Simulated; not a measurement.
# Calculated records

## How settings change the result for random fluorite-type alloy of CaF2 and CdF2 (96 atoms)

The cell holds 96 atoms: 24 Ca, 64 F and 8 Cd. Cell: a = 10.889 Å, b = 10.889 Å, c = 10.889 Å, α = 90.0°, β = 90.0°, γ = 90.0°. It derives from CaF2 (fluorite-type) and CdF2, repeated 2×2×2. fluorite-type CaF2, 2 x 2 x 2 conventional cells, 8 of 32 Ca sites given to Cd at random (x = 0.250), lattice by Vegard's rule (a = 5.445 A); every coordinate displaced by a Gaussian of 0.09 A.

```yaml
method: Kohn-Sham DFT, PBE, PAW (set soft_2), plane waves (and 2 further levels or steps)
program: unnamed code
settings_of_one_run: cutoff 420 eV, 1×1×1 k-mesh, fixed occupations
cost: 5 runs, 8.2 min in all on 4 threads of Arm Neoverse V1, shared host (the runs of this entry)
notes: One k-point samples the zone, so gaps and level spacings can miss the band edges. Between filled and empty levels lie 4.24 eV (at Γ alone); a semilocal functional tends to put such gaps too low. The geometry was built by rule, was displaced at random and isn’t relaxed at this level: its force components are 0.79 eV/Å r.m.s. The host structure and its lattice constant were typed by rule, without a check against the phase diagram. Only the Γ point is sampled in the main run, in a cell whose shortest periodic width is 11 Å.
free_energy_per_atom: -1682.5472 eV/atom
density: 3.957 g/cm³
pressure: 5.697 GPa
r_m_s_force_component: 0.7893 eV/Å
spacing_of_highest_filled_and_lowest_empty_level: 4.24 eV
wall_time_of_the_5_dft_runs: 8.2 min
```

Tightening the reference moves its forces by 0.057 % with a cutoff of 600 eV and 0.22 % with the k-mesh 2×2×2, within the tolerance. Among the changes of functional, dispersion, potentials or spin set against this reference, functional revPBE moves the forces most, by 20 meV/Å r.m.s. (2.5 %).

[Logs are printed without paths, hosts, clocks, repeated set-up lines and the standing remarks that a program may print on its own settings, such as how far it seeks lower states.]

[Hosts, paths, dates, database ids (printed as entryN), source tags and the programs' standing remarks are cut or masked in the printed files.]
